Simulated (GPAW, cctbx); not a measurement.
# By hand: from a DFT structure factor to an extinction distance in ZrCu

ZrCu, Pm-3m (no. 221), a = 3.2726 Å, b = 3.2726 Å, c = 3.2726 Å, α = 90.00°, β = 90.00°, γ = 90.00°.

| atom | mult. | x | y | z |
| --- | --- | --- | --- | --- |
| Zr1 | 1 | 0 | 0 | 0 |
| Cu1 | 1 | 1/2 | 1/2 | 1/2 |

The structure was built from the caesium chloride structure type, with a starting volume within about 10 % of a database entry's, and then relaxed; it need not be the stable form.

A DFT run (GPAW, PBE, 450 eV, 7×7×7 k-points, Fermi–Dirac width 0.1 eV) gives the static X-ray structure factor of 111 as 7.727 e for the conventional cell; superposed free atoms give 7.529 e. **Problem.** Find the Fourier component V of the crystal potential and the two-beam extinction distance at 300 kV in both cases.

## Step 1: Geometry

The cell volume is Ω = 35.05 Å³ and d(111) = 1.8894 Å, so g = 1/d = 0.5293 Å⁻¹.

## Step 2: The nuclei

Electrons feel nuclei as well as electrons, so the nuclear charges are summed with the same phases.

Phase sums Σ exp(2πi h·x), turned so that the total is real and positive: Zr +1.000, Cu -1.000. Then F_Z = 40 × (+1.000) + 29 × (-1.000) = 11.00 e. The electron term has the same sign for this reflection.

## Step 3: Mott–Bethe

Poisson's equation, term by term, gives V = (e/4πε₀)(F_Z − F)/(πΩg²), with e/4πε₀ = 14.3996 V Å.

The prefactor is 14.3996 × 1.8894²/(π × 35.05) = 0.46684 V per electron. Free atoms: (11.00 − 7.529) × 0.46684 = 1.620 V. Crystal: (11.00 − 7.727) × 0.46684 = 1.528 V. F changes by +2.63 % and V by -5.7 %: the same 0.20 e is measured against F_Z − F = 3.5 e in place of F = 7.5 e.

## Step 4: Extinction distance

In the two-beam case ξ = 1/(λU) with U = 2γm₀eV/h², that is ξ = 150.41 V Å²/(γλV).

At 300 kV, λ = 0.01969 Å and γ = 1.5871. Free atoms: ξ = 2971 Å. Crystal: ξ = 3150 Å. The thickness fringes go as sin²(πt/ξ), so the two patterns slip by a quarter of a period when t|1/ξ₁ − 1/ξ₀| = 1/4, at t ≈ 1302 nm, thicker than usual samples. Thermal motion, absorption and many-beam coupling, left out here, change a real pattern.

## Step 5: Answer

V(111) is 1.53 V against 1.62 V, and ξ is 3150 against 2971 Å. Limits: static atoms, two beams.

Wall times of the underlying runs (ZrCu), on shared hosts:

| program | run | level | atoms | k-mesh | cutoff | hardware | wall time |
| --- | --- | --- | --- | --- | --- | --- | --- |
| GPAW | relaxation | PBE | 2 | 6×6×6 | 570 eV | 4 MPI ranks of Arm Neoverse N1 | 24 s |
| GPAW | SCF and density | PBE | 2 | 7×7×7 | 450 eV | 4 MPI ranks of Arm Neoverse N1 | 12 s |
| cctbx | structure factors | – | – | – | – | 1 thread of Arm Neoverse N1 | 0.53 s |

Each time is that of one step. Some steps read the files of earlier runs, which need not all be listed here.
